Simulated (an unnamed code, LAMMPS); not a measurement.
# Amorphous Si (114 atoms): cheaper and dearer calculations compared, part 2 of 2

One fixed geometry of amorphous Si (114 atoms) is solved on a ladder of settings. A setting counts as converged where the r.m.s. difference of forces stays under 1 % of the r.m.s. force.

unnamed code; Kohn-Sham DFT, PBE, PAW (set soft_2), plane waves.

The cell: 114 Si. The quench rate of 10 K/ps far exceeds what a furnace or splat quench reaches. The starting topology of bonds comes from the classical model. Sampling is at Γ alone, for a cell whose shortest periodic width is 13 Å.

So far. Step 11 (Cutoff 250 eV): Forces differ from the reference by 16 meV/Å r.m.s., 2.6 % of their size, over a tolerance of 1 %; the energy by +52 meV/atom and the pressure by +0.28 GPa. The setting is coarser than the default on purpose. Step 12 (Other settings): Forces differ from the reference by 0.007 meV/Å r.m.s., 0.0012 % of their size, well within a tolerance of 1 %.

## 14. What the reference run shows

The comparisons rest on this run, so its electronic structure is set out here.

Neighbours are counted within 2.83 Å (Si-Si).

Length of the force by element and coordination:

| element | coordination | atoms | mean length of the force (eV/Å) | spread | least | most |
| --- | --- | --- | --- | --- | --- | --- |
| Si | all | 114 | 0.978 | 0.398 | 0.139 | 2.35 |
| Si | 3 | 1 | 0.565 | 0 | 0.565 | 0.565 |
| Si | 4 | 104 | 0.988 | 0.397 | 0.244 | 2.35 |
| Si | 5 | 9 | 0.915 | 0.406 | 0.139 | 1.62 |

The mean of these charges, 0.047 e, is only the charge that the projection spills.

Löwdin charges by element and coordination (they lack the spilled electrons, 0.047 e an atom on average):

| element | coordination | atoms | mean charge (e) | spread | least | most |
| --- | --- | --- | --- | --- | --- | --- |
| Si | all | 114 | 0.0473 | 0.0263 | -0.0261 | 0.119 |
| Si | 3 | 1 | -0.02 | 0 | -0.02 | -0.02 |
| Si | 4 | 104 | 0.0492 | 0.025 | -0.0261 | 0.119 |
| Si | 5 | 9 | 0.0331 | 0.0281 | -0.0202 | 0.068 |

Density of states as counts of states in windows of 0.5 eV (from the Fermi level), total and the larger projections:

| from (eV) | to (eV) | total | Si p | Si s |
| --- | --- | --- | --- | --- |
| -10 | -9.5 | 11.3 | 3.7 | 7.5 |
| -9.5 | -9 | 20.7 | 7.2 | 13.4 |
| -9 | -8.5 | 20.1 | 7.4 | 12.6 |
| -8.5 | -8 | 16.9 | 7.0 | 9.8 |
| -8 | -7.5 | 12.8 | 5.8 | 6.9 |
| -7.5 | -7 | 11.6 | 5.7 | 5.8 |
| -7 | -6.5 | 13.7 | 7.2 | 6.4 |
| -6.5 | -6 | 14.9 | 8.2 | 6.6 |
| -6 | -5.5 | 17.8 | 10.6 | 7.0 |
| -5.5 | -5 | 16.8 | 11.2 | 5.5 |
| -5 | -4.5 | 17.3 | 13.2 | 3.9 |
| -4.5 | -4 | 23.6 | 20.3 | 3.1 |
| -4 | -3.5 | 29.6 | 26.5 | 2.9 |
| -3.5 | -3 | 29.5 | 26.7 | 2.4 |
| -3 | -2.5 | 33.1 | 30.4 | 2.3 |
| -2.5 | -2 | 31.2 | 28.8 | 1.9 |
| -2 | -1.5 | 30.3 | 27.8 | 2.0 |
| -1.5 | -1 | 24.7 | 22.5 | 1.6 |
| -1 | -0.5 | 15.8 | 14.1 | 1.2 |
| -0.5 | 0 | 14.3 | 11.7 | 2.0 |
| 0 | 0.5 | 12.6 | 9.3 | 2.4 |
| 0.5 | 1 | 18.7 | 11.9 | 4.9 |
| 1 | 1.5 | 23.2 | 14.8 | 5.5 |
| 1.5 | 2 | 28.0 | 18.2 | 5.8 |
| 2 | 2.5 | 33.7 | 21.2 | 6.8 |
| 2.5 | 3 | 39.2 | 25.2 | 6.6 |

Between -13 and -10 eV lie 51 more states.

The levels nearest the highest filled one (over half full), pooled over k-points and spins:

| level less the highest filled one (eV) | occupation |
| --- | --- |
| -0.330 | 2 |
| -0.283 | 2 |
| -0.185 | 2 |
| -0.144 | 2.00 |
| -0.0496 | 1.96 |
| 0 | 1.73 |
| 0.092 | 0.279 |
| 0.148 | 0.034 |
| 0.261 | 0 |
| 0.364 | 0 |
| 0.403 | 0 |
| 0.490 | 0 |

Electrostatic potential energy in the ab plane at fractional z = 0.213, with atoms of Si within 0.2 Å of it. With pseudopotentials it is smooth inside the atoms' cores, unlike the true potential.

Values in eV, 13 rows by 16 columns, each cell a mean:
```
  9   5   4   6   7   9   8   4   4   8  10   9   8   7   8  10
 -4 -11   5   9  10  10   9   1  -3   3   2   7   7   9   9   8
-25 -39   0   9  10  10   9   7   4 -21 -40  -1   9  10   9   7
  4   2   5   6   4  -1   7   9   8  -3 -12   5  10   9   9   8
  7   8   8   7 -19 -43  -3   9   8   7   8  10  10   8  -2  -6
  1   4   6   8   1  -8   5   9   3 -14  -1   9  10   6 -29 -39
  7   4  -9  -6  -1 -13   3   7  -6 -41 -15   7   8   4  -5  -1
  5   3 -23 -18   0  -9   1  -5   2   3   3 -10  -2 -21 -41  -2
-34 -18   5   7   9   9   6  -1   5   8   6  -3   2   0  -7  -1
-18  -8   7   9  10   9   1 -27 -11  -2 -23  -4   8   9   9   4
  8   7   6   8   9   7  -1 -27 -11  -7 -36 -10   8   9  10   9
 10   9   4 -14  -4  -2  -6   5   8   8   6   8   7   5   8  10
  9   7   1 -29 -12   4   3   7   9  10  10   9   4  -4   5   9
```
Columns run along a (13.3 Å; values clipped at the 3rd and 97th percentile), rows up along b (13.3 Å). Atoms in or near the plane, at fractional coordinates: Si at (0.94, 0.58), Si at (0.47, 0.22), Si at (0.63, 0.79), Si at (0.88, 0.41), Si at (0.04, 0.31), Si at (0.07, 0.81), Si at (0.59, 0.51), Si at (0.65, 0.21), Si at (0.32, 0.64).

Valence density in the ab plane at fractional z = 0.213, with atoms of Si within 0.2 Å of it. It is the smooth field of the valence electrons, not physical close to the nuclei.

Ten even steps from '0' (0.01 e/Å³) to '9' (0.52 e/Å³), each cell a mean:
```
0123455542110012355421000001234432100
1234443210000012589852100011122111000
3567632100000002589875332222211100112
6655642100000001245689866543211001124
7423663100000000122469634763210000124
5667764321111111111246534652100000113
2334443333444432100124666421000001112
2111122346754663100123332110000112332
3211111236632463100122221000000146665
6433221123666652101134432000001255336
7544543222467631001356654200001256436
4335787544567642112563246421001369976
2124797788876775435786567643223589963
2234774589876898766665556766678744663
5567776555444567665532224666899844786
7458753221111124666421123565555556789
5236531100000014687532235654211112356
5677521000000024666766666763100000123
2455421100000136523799832453100000001
0122222211111358976777754553100000000
0001233443344568864322345542111100000
0000135657888666431100012211233432100
0001247646987544321000000001257864210
0012368865543222222100000001247864200
```
Columns run along a (13.3 Å), rows up along b (13.3 Å). Atoms in or near the plane, at fractional coordinates: Si at (0.94, 0.58), Si at (0.47, 0.22), Si at (0.63, 0.79), Si at (0.88, 0.41), Si at (0.04, 0.31), Si at (0.07, 0.81), Si at (0.59, 0.51), Si at (0.65, 0.21), Si at (0.32, 0.64).

Löwdin charges run from -0.03 to +0.12 e, about a mean that is the spilled charge alone. Within 0.4 eV of the Fermi level the largest share is Si p (83 % of the projected weight).

## 15. Local order

Bonds and neighbours are counted at the geometry of the runs.

Density 2.27 g/cm³, 20.54 Å³ an atom.

Pair distribution function in bins of 0.2 Å:

| r (Å) | total |
| --- | --- |
| 2.20 | 0.78 |
| 2.40 | 4.52 |
| 2.60 | 0.52 |
| 2.80 | 0.02 |
| 3.00 | 0.11 |
| 3.20 | 0.28 |
| 3.40 | 0.74 |
| 3.60 | 1.43 |
| 3.80 | 1.84 |
| 4.00 | 1.71 |
| 4.20 | 1.11 |
| 4.40 | 0.96 |
| 4.60 | 0.83 |
| 4.80 | 0.83 |
| 5.00 | 0.76 |
| 5.20 | 0.89 |
| 5.40 | 0.94 |
| 5.60 | 1.10 |
| 5.80 | 1.10 |
| 6.00 | 0.98 |
| 6.20 | 0.95 |
| 6.40 | 0.78 |

Bonds by pair of elements; cutoffs follow the first minimum of g(r), held within bounds set by covalent radii, and pairs that aren't listed don't count as bonded:

| pair A-B | cutoff (Å) | bonds | mean length (Å) | spread (Å) | shortest (Å) | B about A | A about B |
| --- | --- | --- | --- | --- | --- | --- | --- |
| Si-Si | 2.83 | 232 | 2.39 | 0.087 | 2.22 | 4.07 | 4.07 |

How many atoms have how many bonded neighbours:

| element | mean | 3 | 4 | 5 |
| --- | --- | --- | --- | --- |
| Si | 4.07 | 1 | 104 | 9 |

Rings of the network by King's shortest-path rule, up to 12 atoms, one path for each pair of neighbours; H, halogens, alkali and alkaline-earth atoms are left out, and the last column divides by all other atoms, bonded or not:

| ring size (atoms) | rings | per network atom |
| --- | --- | --- |
| 3 | 1 | 0.009 |
| 4 | 6 | 0.053 |
| 5 | 66 | 0.579 |
| 6 | 87 | 0.763 |
| 7 | 50 | 0.439 |
| 8 | 6 | 0.053 |

The first maximum of g(r) stands at about 2.4 Å. By these cutoffs 91 % of Si atoms have 4 bonded neighbours. Rings of 6 atoms are the most common (40 % of those counted); sizes run from 3 to 8.

Local excerpt of 13 atoms (numbers count through the whole input) about Si71, picked at random; x, y, z are measured from there.

| atom | x | y | z | distance (Å) | bonds | Löwdin charge (e) | Fx | Fy | Fz (eV/Å) |
| --- | --- | --- | --- | --- | --- | --- | --- | --- | --- |
| Si71 | 0.00 | 0.00 | 0.00 | 0.00 | 4 | 0.08 | 0.59 | -0.08 | -0.25 |
| Si92 | 1.04 | -1.57 | 1.39 | 2.34 | 4 | 0.05 | 1.09 | 0.22 | -0.41 |
| Si109 | -1.72 | 0.75 | 1.45 | 2.37 | 5 | 0.05 | -0.35 | 0.46 | -0.84 |
| Si114 | -1.02 | -1.39 | -1.66 | 2.39 | 4 | 0.01 | -0.30 | 0.20 | 0.65 |
| Si69 | 1.42 | 1.74 | -0.92 | 2.43 | 4 | 0.02 | -0.47 | 0.26 | 1.01 |
| Si82 | -2.91 | -0.37 | -0.58 | 2.99 | 4 | -0.03 | -0.14 | -0.72 | -0.28 |
| Si37 | 0.06 | 1.27 | 2.92 | 3.19 | 4 | 0.00 | 0.84 | -0.27 | 0.57 |
| Si40 | -0.27 | -3.39 | 1.20 | 3.61 | 4 | 0.05 | -0.51 | -0.24 | -0.36 |
| Si45 | 3.08 | 0.54 | -1.86 | 3.64 | 4 | 0.07 | 1.14 | 0.03 | 0.01 |
| Si113 | -2.08 | 3.06 | 0.66 | 3.76 | 4 | 0.02 | -0.28 | -0.92 | 0.87 |
| Si87 | 2.92 | -2.37 | 0.24 | 3.77 | 4 | 0.03 | 0.14 | 0.29 | 0.65 |
| Si58 | -0.09 | -0.94 | -3.72 | 3.84 | 4 | 0.07 | -0.38 | 0.63 | -0.36 |
| Si89 | 1.47 | -0.64 | 3.49 | 3.85 | 4 | 0.05 | 0.69 | 0.88 | -0.54 |

The column of bonds counts only the pairs Si-Si within 2.83 Å; other neighbours, such as metal atoms beside each other in a compound, aren't counted, and periodic images can show an atom twice.

## 16. What came out

```json
{"free energy per atom": "-635.5214 eV/atom", "pressure": "0.5942 GPa", "r.m.s. force component": "0.6097 eV/Å", "wall time of the 10 DFT runs": "11 min"}
```

**Reading.** No finished run tests a higher cutoff or a denser k-mesh on its own, so convergence there is open, and in a cell without a clear gap sampling can be the largest error. Of the numerical variants, basis.xc_grid = 3, crystal.symmetry.detect = false and scf.mixing.preconditioner = "kerker_dos" (0.0012 %), support functions high (0.012 %) and support functions low (0.071 %) stay within 1 % of the reference; cutoff 250 eV (2.6 %) and cutoff 200 eV (6.8 %) lie over 1 %. Dispersion D4 (9.3 %) is in doubt, since the dispersion model switches parameters near this geometry. Among the changes of functional, dispersion, potentials or spin set against this reference that can be judged, functional r2SCAN (500 eV) moves the forces most, by 75 meV/Å r.m.s. (12 %). Left aside here: dispersion D4 (56 meV/Å). At 114 atoms the fastest of the runs at a preset level, support functions low, takes roughly 2.1 times the time of plane waves (whose run also made extra analyses, so the like-for-like ratio is larger), in 9 SCF cycles against 9. Differences between support functions and plane waves include what basis error the plane-wave run still has.

Counting bands leaves a spacing of only 0.092 eV (at Γ alone), which the smearing bridges: 3 levels are partly filled by over 2 %, so a gap, if any, is small at this level. Counting bonds as in the table, 91 % of Si atoms have 4 bonded neighbours.

What to keep in mind: The force components of 0.61 eV/Å r.m.s. come partly from thermal motion and partly from the difference between the classical potential and DFT. The stress is far from hydrostatic: its diagonal is 0.7, -1.0, 2.0 GPa, compression counted positive. The pressure of a single frame lacks the kinetic term.

Calculation beside experiment:

| quantity | measured | this cell | difference | method of the measurement |
| --- | --- | --- | --- | --- |
| number of Si about Si | 3.9 | 4.07 | +4.4 % | X-ray diffraction |

The cell differs from the measured neighbour counts by up to 4.4 %. The network comes from the model that made the cell; DFT did not move the atoms, so distances and counts test that model. Our coordination numbers hang on a cutoff, and experiments count neighbours in their own ways.

Wall times in the study that this comes from, which may hold more runs than are used here (Si, 114 atoms), on shared hosts:

| program | run | level | k-mesh | cutoff | hardware | runs | wall time |
| --- | --- | --- | --- | --- | --- | --- | --- |
| unnamed code | SCF and DOS | PBE | 1×1×1 | 420 eV | 4 threads of AMD EPYC 7R43 (Zen 3) | 2 | 26 to 30 s each |
| unnamed code | SCF and DOS | PBE | 1×1×1 | 489.8 eV | 4 threads of AMD EPYC 7R43 (Zen 3) | 1 | 34 s |
| unnamed code | SCF and DOS | PBE, high-accuracy support functions | 1×1×1 | 420 eV | 4 threads of AMD EPYC 7R43 (Zen 3) | 1 | 5.5 min |
| unnamed code | SCF and DOS | r2SCAN | 1×1×1 | 500 eV | 4 threads of AMD EPYC 7R43 (Zen 3) | 2 | 62 s each |
| unnamed code | SCF and DOS | PBE, low-accuracy support functions | 1×1×1 | 420 eV | 4 threads of AMD EPYC 7R43 (Zen 3) | 1 | 63 s |
| unnamed code | SCF and DOS (altered settings) | PBE | 1×1×1 | 200 eV | 4 threads of AMD EPYC 7R43 (Zen 3) | 1 | 11 s |
| unnamed code | SCF and DOS | PBE+D4 | 1×1×1 | 420 eV | 4 threads of AMD EPYC 7R43 (Zen 3) | 1 | 24 s |
| unnamed code | SCF and DOS (altered settings) | PBE | 1×1×1 | 250 eV | 4 threads of AMD EPYC 7R43 (Zen 3) | 1 | 13 s |

[Logs are printed without paths, hosts, clocks, repeated set-up lines and the standing remarks that a program may print on its own settings, such as how far it seeks lower states.]

[Hosts, paths, dates, database ids (printed as entryN), source tags and the programs' standing remarks are cut or masked in the printed files.]
